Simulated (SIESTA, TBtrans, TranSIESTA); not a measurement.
# Green-function transport: B chain with a C atom bridging one bond, part 4 of 5

Aim: the current through B chain with a C atom bridging one bond as the bias grows, with the potential solved under bias. The current runs along the third cell vector; the first and last atoms are layers of the leads.

SIESTA 5.4.2, TranSIESTA 5.4.2 and TBtrans 5.4.2; LDA, numerical atomic orbitals (SZP), PseudoDojo norm-conserving files converted to PSML; Green functions with half-infinite leads (the session's first sound run).

So far, transmission at the Fermi level: step 4 (transmission at zero bias) 0.922; step 6 (bias 0.25 V) 0.921; step 8 (bias 0.5 V) 0.922; step 10 (bias 0.75 V) 0.932.

### Step 11. Transmission and current under bias, bias 1 V

Level of this step: LDA, numerical atomic orbitals (SZP), PseudoDojo norm-conserving files converted to PSML; open system by non-equilibrium Green functions (TBtrans).

The self-consistent run for this step, of the same form as before, is left out; it ended after 10 cycles with 0.023 electron out of balance.

TBT.fdf reads:

```
TS.Voltage 1.0 eV
%block TBT.k
  1 0 0 0.0
  0 1 0 0.0
  0 0 1 0.0
%endblock TBT.k
%block TBT.Contour.line
  from -2.0125 eV to 2.0125 eV
  delta 0.025 eV
  method mid-rule
%endblock TBT.Contour.line
TBT.T.Bulk true
TBT.DOS.Gf true
TBT.T.Eig 3
TBT.Elecs.Eta 0.0001 eV
TBT.DOS.A true
TBT.Current.Orb true
%include DEV.fdf
```

On the command line:

```sh
$ OMP_NUM_THREADS=1 mpirun -n 2 tbtrans TBT.fdf > main.tbt1.out
```

Output:

```text
[set-up: chosen lines alone; mixer, timer, moment and ruler lines and repeats of a warning are left out throughout]
                           *  WELCOME TO TBtrans  *
reinit: Reading from file TBT.fdf
reinit: System Label: DEV
tbt: Number of transport k-points = 1
tbt: Electronic temperature (reference)             =  300.0000 K
tbt: Voltage                                        =    1.0000 Volts
tbt:           >> Electrodes <<
tbt: >> Left
tbt:   Chemical shift                               =    0.500000 eV
tbt:   Electronic temperature                       =  300.000000 K
[...]
tbt:   Electronic temperature                       =  300.000000 K
tbt:   Electrode self-energy imaginary Eta          =  0.1000E-03 eV
ts:              >> TBtrans contour <<
 Left principal cell is perfect!
 Right principal cell is perfect!
Region (5): [A]-device
  [ 6 -- 10 ]
  [ 1 -- 5 ]
  [ 6 -- 10 ]
  [ 11 -- 15 ]
  [ 6 -- 10 ]
Region (2): [TRI] device region
tbt: [memory] sum of electrode and sparse: 507.832 kB
tbt: Estimated file size of DEV.TBT.nc: 1.370 MB
[...]
Currents (ensure entire Fermi function window):
Left -> Right, V [V] / I [A]:  1.00000     V / 0.337672E-04 A
Left -> Right, V [V] / P [W]:  1.00000     V / -.132658E-04 W
```

Run time: 1.5 s. Hardware: 2 MPI ranks of Arm Neoverse V1, shared host; peak memory 0.19 GiB.

One spin; bias 1 V; set to 0 where a lead has no channel. Transmission against energy, zero at the mean Fermi level:

```
energy (eV)  transmission
     -2.000             0
     -1.900             0
     -1.800             0
     -1.700             0
     -1.600             0
     -1.500             0
     -1.400             0
     -1.300             0
     -1.200             0
     -1.100             0
     -1.000             0
     -0.900             0
     -0.800             0
     -0.700             0
     -0.600             0
     -0.500             0
     -0.400             0
     -0.300         0.742
     -0.200         0.870
     -0.100         0.931
      0.000         0.978
      0.100          1.02
      0.200          1.07
      0.300          1.13
      0.400          1.21
      0.500          1.29
      0.600          1.39
      0.700          1.48
      0.800          1.56
      0.900          1.61
      0.950          1.62
      1.000          1.61
      1.100          1.57
      1.200          1.49
      1.300          1.40
      1.400          1.31
      1.500          1.22
      1.600          1.14
      1.700          1.08
      1.800          1.02
      1.900         0.975
      2.000         0.937
```

The current is 67.5 μA for both spins, so I/V is 0.872 G0. TBtrans prints one spin, half of that.

### Step 12. Transmission and current under bias, bias 1.25 V

The self-consistent run for this step, of the same form as before, is left out; it ended after 10 cycles with 0.028 electron out of balance.

Edit TBT.fdf of step 11 so:

```diff
@@ -1,2 +1,2 @@
-TS.Voltage 1.0 eV
+TS.Voltage 1.25 eV
 %block TBT.k
```

On the command line:

```sh
$ OMP_NUM_THREADS=1 mpirun -n 2 tbtrans TBT.fdf > main.tbt1.25.out
```

Output:

```text
[set-up: chosen lines alone; mixer, timer, moment and ruler lines and repeats of a warning are left out throughout]
                           *  WELCOME TO TBtrans  *
reinit: Reading from file TBT.fdf
reinit: System Label: DEV
tbt: Number of transport k-points = 1
tbt: Electronic temperature (reference)             =  300.0000 K
tbt: Voltage                                        =    1.2500 Volts
tbt:           >> Electrodes <<
tbt: >> Left
tbt:   Chemical shift                               =    0.625000 eV
tbt:   Electronic temperature                       =  300.000000 K
[...]
tbt:   Electronic temperature                       =  300.000000 K
tbt:   Electrode self-energy imaginary Eta          =  0.1000E-03 eV
ts:              >> TBtrans contour <<
 Left principal cell is perfect!
 Right principal cell is perfect!
Region (5): [A]-device
  [ 6 -- 10 ]
  [ 1 -- 5 ]
  [ 6 -- 10 ]
  [ 11 -- 15 ]
  [ 6 -- 10 ]
Region (2): [TRI] device region
tbt: [memory] sum of electrode and sparse: 507.832 kB
tbt: Estimated file size of DEV.TBT.nc: 1.370 MB
[...]
Currents (ensure entire Fermi function window):
Left -> Right, V [V] / I [A]:  1.25000     V / 0.367973E-04 A
Left -> Right, V [V] / P [W]:  1.25000     V / -.146177E-04 W
```

It took 1.5 s on 2 MPI ranks; peak memory 0.19 GiB.

One spin; bias 1.25 V; set to 0 where a lead has no channel. Transmission against energy, zero at the mean Fermi level:

```
energy (eV)  transmission
     -2.000             0
     -1.800             0
     -1.600             0
     -1.400             0
     -1.200             0
     -1.000             0
     -0.800             0
     -0.600             0
     -0.400             0
     -0.200         0.779
      0.000          1.01
      0.200          1.09
      0.400          1.20
      0.600          1.36
      0.800          1.53
      1.000          1.61
      1.200          1.52
      1.400          1.34
      1.600          1.17
      1.800          1.04
      2.000         0.944
```

The current is 73.6 μA for both spins, so I/V is 0.760 G0. TBtrans prints one spin, half of that.

### Step 13. Self-consistent junction under bias, bias 1.5 V

This step: LDA, numerical atomic orbitals (SZP), PseudoDojo norm-conserving files converted to PSML; open system by non-equilibrium Green functions (TranSIESTA 5.4.2).

The bias moves on to 1.5 V from the last converged density.

DEV.fdf reads:

```
SystemLabel DEV
NumberOfAtoms 15
NumberOfSpecies 2
%block ChemicalSpeciesLabel
  1 5 B
  2 6 C
%endblock ChemicalSpeciesLabel
LatticeConstant 1.0 Ang
%block LatticeVectors
  9.000000 0.000000 0.000000
  0.000000 9.000000 0.000000
  0.000000 0.000000 21.900000
%endblock LatticeVectors
AtomicCoordinatesFormat Ang
%block AtomicCoordinatesAndAtomicSpecies
  4.500000 4.500000 0.775000 1
  4.500000 4.500000 2.325000 1
  4.500000 4.500000 3.875000 1
  4.500000 4.500000 5.425000 1
  4.500000 4.500000 6.975000 1
  4.500000 4.500000 8.525000 1
  4.500000 4.500000 10.075000 1
  5.553000 4.500000 10.950000 2
  4.500000 4.500000 11.825000 1
  4.500000 4.500000 13.375000 1
  4.500000 4.500000 14.925000 1
  4.500000 4.500000 16.475000 1
  4.500000 4.500000 18.025000 1
  4.500000 4.500000 19.575000 1
  4.500000 4.500000 21.125000 1
%endblock AtomicCoordinatesAndAtomicSpecies
XC.Functional LDA
XC.Authors PW92
PAO.BasisSize SZP
PAO.EnergyShift 0.01 Ry
PAO.SplitNorm 0.15
Mesh.Cutoff 250 Ry
ElectronicTemperature 300 K
Spin non-polarized
MaxSCFIterations 120
SCF.MustConverge true
SCF.DM.Tolerance 0.002
SCF.H.Tolerance 0.03 eV
TS.SCF.DM.Tolerance 0.0001
TS.SCF.H.Tolerance 3.675e-04 Ry
SCF.Mixer.Method Pulay
SCF.Mixer.Weight 0.1
SCF.Mixer.History 4
WriteMullikenPop 1
%block kgrid.MonkhorstPack
  1 0 0 0.0
  0 1 0 0.0
  0 0 7 0.0
%endblock kgrid.MonkhorstPack
%block TS.Elecs
  Left
  Right
%endblock TS.Elecs
%block TS.Elec.Left
  HS ELEC.TSHS
  chemical-potential Left
  semi-inf-direction -A3
  electrode-position 1
  bulk true
  Eta 0.0001 eV
  Out-of-core true
  tbt.Out-of-core false
%endblock TS.Elec.Left
%block TS.Elec.Right
  HS ELEC.TSHS
  chemical-potential Right
  semi-inf-direction +A3
  electrode-position end -1
  bulk true
  Eta 0.0001 eV
  Out-of-core true
  tbt.Out-of-core false
%endblock TS.Elec.Right
%block TS.ChemPots
  Left
  Right
%endblock TS.ChemPots
%block TS.ChemPot.Left
  mu V/2
  contour.eq
    begin
      C-Left
      T-Left
    end
%endblock TS.ChemPot.Left
%block TS.Contour.C-Left
  part circle
  from -30.0 eV + V/2 to -10 kT + V/2
  points 25
  method g-legendre
%endblock TS.Contour.C-Left
%block TS.Contour.T-Left
  part tail
  from prev to inf
  points 10
  method g-fermi
%endblock TS.Contour.T-Left
%block TS.ChemPot.Right
  mu -V/2
  contour.eq
    begin
      C-Right
      T-Right
    end
%endblock TS.ChemPot.Right
%block TS.Contour.C-Right
  part circle
  from -30.0 eV - V/2 to -10 kT - V/2
  points 25
  method g-legendre
%endblock TS.Contour.C-Right
%block TS.Contour.T-Right
  part tail
  from prev to inf
  points 10
  method g-fermi
%endblock TS.Contour.T-Right
TS.Elecs.Neglect.Principal true
TS.Contours.Eq.Pole 2.5 eV
%block TS.Contours.nEq
  neq
%endblock TS.Contours.nEq
%block TS.Contour.nEq.neq
  part line
  from -|V|/2 - 5 kT to |V|/2 + 5 kT
  delta 0.02 eV
  method mid-rule
%endblock TS.Contour.nEq.neq
SaveElectrostaticPotential true
DM.UseSaveDM true
SolutionMethod transiesta
TS.Voltage 1.5 eV
TS.SCF.dQ.Converge false
TS.Contours.nEq.Eta 0.005 eV
```

On the command line:

```sh
$ OMP_NUM_THREADS=1 mpirun -n 2 siesta DEV.fdf > main.scf1.5.out
```

Output:

```text
[...]
initatomlists: Number of atoms, orbitals, and projectors:     15   135   120
siesta: k-grid: Number of k-points = 4
ts: Voltage                                         =    1.5000 Volts
Attempting to read DM, EDM from TSDE file... Succeeded...
InitMesh: MESH = 90 x 90 x 216 = 1749600
[...]
iscf     Eharris(eV)        E_KS(eV)     FreeEng(eV)     dDmax    Ef(eV) dHmax(eV)
[...]
ts-scf:    6    -1731.624518    -1731.625056    -1731.625056  0.000228 -6.782530  0.008497
ts-q:    14.963    14.002     0.990    14.002     0.951 -0.330E-01
[...]
ts-q:    14.963    14.002     0.990    14.002     0.951 -0.329E-01
ts-scf:    9    -1731.622003    -1731.622664    -1731.622664  0.000060 -6.782530  0.001189
[...]
SCF Convergence by DM+H criterion
max |DM_out - DM_in|         :     0.0000603400
max |H_out - H_in|      (eV) :     0.0011893875
     Q(TS) - Q(dev)          :    -0.0328620693
SCF cycle converged after 9 iterations
Total charge                  [Q]  :     45.96714
Excess charge                [dQ]  : -3.28621E-02
siesta:         Total =   -1243.971029
siesta:         Fermi =      -6.782530
dhscf: Vacuum level (max, mean) =    0.691233   -0.187107 eV
Job completed
```

The job ended after 9.8 s (2 MPI ranks; peak memory 0.58 GiB).

Electrostatic, mean over the points within 1.5 Å of the atoms' projections. The potential energy less that at 0 V, bias 1.5 V by z:

```
z (Å)  potential energy less that at 0 V, bias 1.5 V (eV)
    0                                               0.749
    1                                               0.709
    2                                               0.667
    3                                               0.625
    4                                               0.584
    5                                               0.552
    6                                               0.541
    7                                               0.523
    8                                               0.506
    9                                               0.313
   10                                               0.174
   11                                               0.150
   12                                              -0.120
   13                                              -0.512
   14                                              -0.742
   15                                              -0.717
   16                                              -0.663
   17                                              -0.634
   18                                              -0.638
   19                                              -0.659
   20                                              -0.689
   21                                              -0.724
```

The open region is not held to a fixed charge; it ends 0.033 electron under neutrality, which can shift levels. Over a third of the bias falls in the electrode layers or within 2 Å of them; a longer scattering region was not tried.

### Step 14. Transmission and current under bias, bias 1.5 V

This step: LDA, numerical atomic orbitals (SZP), PseudoDojo norm-conserving files converted to PSML; open system by non-equilibrium Green functions (TBtrans 5.4.2).

Edit TBT.fdf of step 12 so:

```diff
@@ -1,2 +1,2 @@
-TS.Voltage 1.25 eV
+TS.Voltage 1.5 eV
 %block TBT.k
```

On the command line:

```sh
$ OMP_NUM_THREADS=1 mpirun -n 2 tbtrans TBT.fdf > main.tbt1.5.out
```

Output:

```text
[set-up: chosen lines alone; mixer, timer, moment and ruler lines and repeats of a warning are left out throughout]
                           *  WELCOME TO TBtrans  *
reinit: Reading from file TBT.fdf
reinit: System Label: DEV
tbt: Number of transport k-points = 1
tbt: Electronic temperature (reference)             =  300.0000 K
tbt: Voltage                                        =    1.5000 Volts
tbt:           >> Electrodes <<
tbt: >> Left
tbt:   Chemical shift                               =    0.750000 eV
tbt:   Electronic temperature                       =  300.000000 K
[...]
tbt:   Electronic temperature                       =  300.000000 K
tbt:   Electrode self-energy imaginary Eta          =  0.1000E-03 eV
ts:              >> TBtrans contour <<
 Left principal cell is perfect!
 Right principal cell is perfect!
Region (5): [A]-device
  [ 6 -- 10 ]
  [ 1 -- 5 ]
  [ 6 -- 10 ]
  [ 11 -- 15 ]
  [ 6 -- 10 ]
Region (2): [TRI] device region
tbt: [memory] sum of electrode and sparse: 507.832 kB
tbt: Estimated file size of DEV.TBT.nc: 1.370 MB
[...]
Currents (ensure entire Fermi function window):
Left -> Right, V [V] / I [A]:  1.50000     V / 0.395165E-04 A
Left -> Right, V [V] / P [W]:  1.50000     V / -.158439E-04 W
```

It took 1.5 s on 2 MPI ranks; peak memory 0.2 GiB.

One spin; bias 1.5 V; set to 0 where a lead has no channel. The transmission by energy, zero at the mean Fermi level:

energy (eV), transmission and a bar:
```
   -2.000       0.00 
   -1.900       0.00 
   -1.800       0.00 
   -1.700       0.00 
   -1.600       0.00 
   -1.500       0.00 
   -1.400       0.00 
   -1.300       0.00 
   -1.200       0.00 
   -1.100       0.00 
   -1.000       0.00 
   -0.900       0.00 
   -0.800       0.00 
   -0.700       0.00 
   -0.600       0.00 
   -0.500       0.00 
   -0.400       0.00 
   -0.300       0.00 
   -0.200       0.00 
   -0.100       0.76 ##############
    0.000       1.01 ###################
    0.100       1.07 ####################
    0.200       1.11 #####################
    0.300       1.15 #####################
    0.400       1.20 ######################
    0.500       1.26 ########################
    0.600       1.34 #########################
    0.700       1.42 ##########################
    0.800       1.50 ############################
    0.900       1.57 #############################
    1.000       1.61 ##############################
    1.050       1.61 ##############################
    1.100       1.60 ##############################
    1.200       1.55 #############################
    1.300       1.48 ###########################
    1.400       1.38 ##########################
    1.500       1.29 ########################
    1.600       1.20 ######################
    1.700       1.12 #####################
    1.800       1.06 ####################
    1.900       1.00 ###################
    2.000       0.96 ##################
```

The current is 79.0 μA for both spins, so I/V is 0.680 G0. TBtrans prints one spin, half of that.

### Step 15. The series together

Results by setting:

```
bias (V)  current (A, both spins)
    0.25                  1.79e-5
     0.5                  3.60e-5
    0.75                  5.43e-5
       1                  6.75e-5
    1.25                  7.36e-5
     1.5                  7.90e-5
```

The runs together. Table of transmission by energy, zero at the mean Fermi level:

```
energy (eV)   0.25    0.5   0.75      1   1.25    1.5
     -2.000      0      0      0      0      0      0
     -1.800      0      0      0      0      0      0
     -1.600      0      0      0      0      0      0
     -1.400      0      0      0      0      0      0
     -1.200      0      0      0      0      0      0
     -1.000      0      0      0      0      0      0
     -0.800      0      0      0      0      0      0
     -0.600  0.561  0.358      0      0      0      0
     -0.400  0.721  0.702  0.646      0      0      0
     -0.200  0.822  0.822  0.829  0.870  0.779      0
      0.000  0.921  0.922  0.932  0.978   1.01   1.01
      0.200   1.05   1.04   1.05   1.07   1.09   1.11
      0.400   1.22   1.21   1.20   1.21   1.20   1.20
      0.600   1.44   1.42   1.40   1.39   1.36   1.34
      0.800   1.60   1.60   1.58   1.56   1.53   1.50
      0.875   1.62   1.62   1.61   1.60   1.58   1.56
      0.900   1.62   1.62   1.62   1.61   1.59   1.57
      0.925   1.62   1.62   1.62   1.61   1.60   1.58
      0.950   1.61   1.61   1.62   1.62   1.61   1.59
      1.000   1.59   1.60   1.61   1.61   1.61   1.61
      1.200   1.43   1.44   1.47   1.49   1.52   1.55
      1.400   1.25   1.26   1.28   1.31   1.34   1.38
      1.600   1.10   1.11   1.13   1.14   1.17   1.20
      1.800  0.999   1.01   1.01   1.02   1.04   1.06
      2.000  0.928  0.931  0.936  0.937  0.944  0.955
```

### Step 16. The I-V curve

This step: LDA, numerical atomic orbitals (SZP), PseudoDojo norm-conserving files converted to PSML; open system by non-equilibrium Green functions (SIESTA post-processed).

The currents of all voltages are gathered, beside the estimate that a fixed zero-bias T(E) would give.

Current through one cell, both spins against bias:

```
bias (V)  self-consistent (μA)  from the zero-bias transmission (μA)
   0.000                     0                                     0
   0.250                  17.9                                  17.9
   0.500                  36.0                                  36.0
   0.750                  54.3                                  54.6
   1.000                  67.5                                  73.7
   1.250                  73.6                                  93.3
   1.500                  79.0                                   113
```

(Continued in part 5 of 5.)

[Logs are printed without paths, hosts, clocks, repeated set-up lines and the standing remarks that a program may print on its own settings, such as how far it seeks lower states.]

[Hosts, paths, dates, database ids (printed as entryN), source tags and the programs' standing remarks are cut or masked in the printed files.]

[The hand estimate by Mott's formula is printed only where it lies within 25 % of the full integral.]
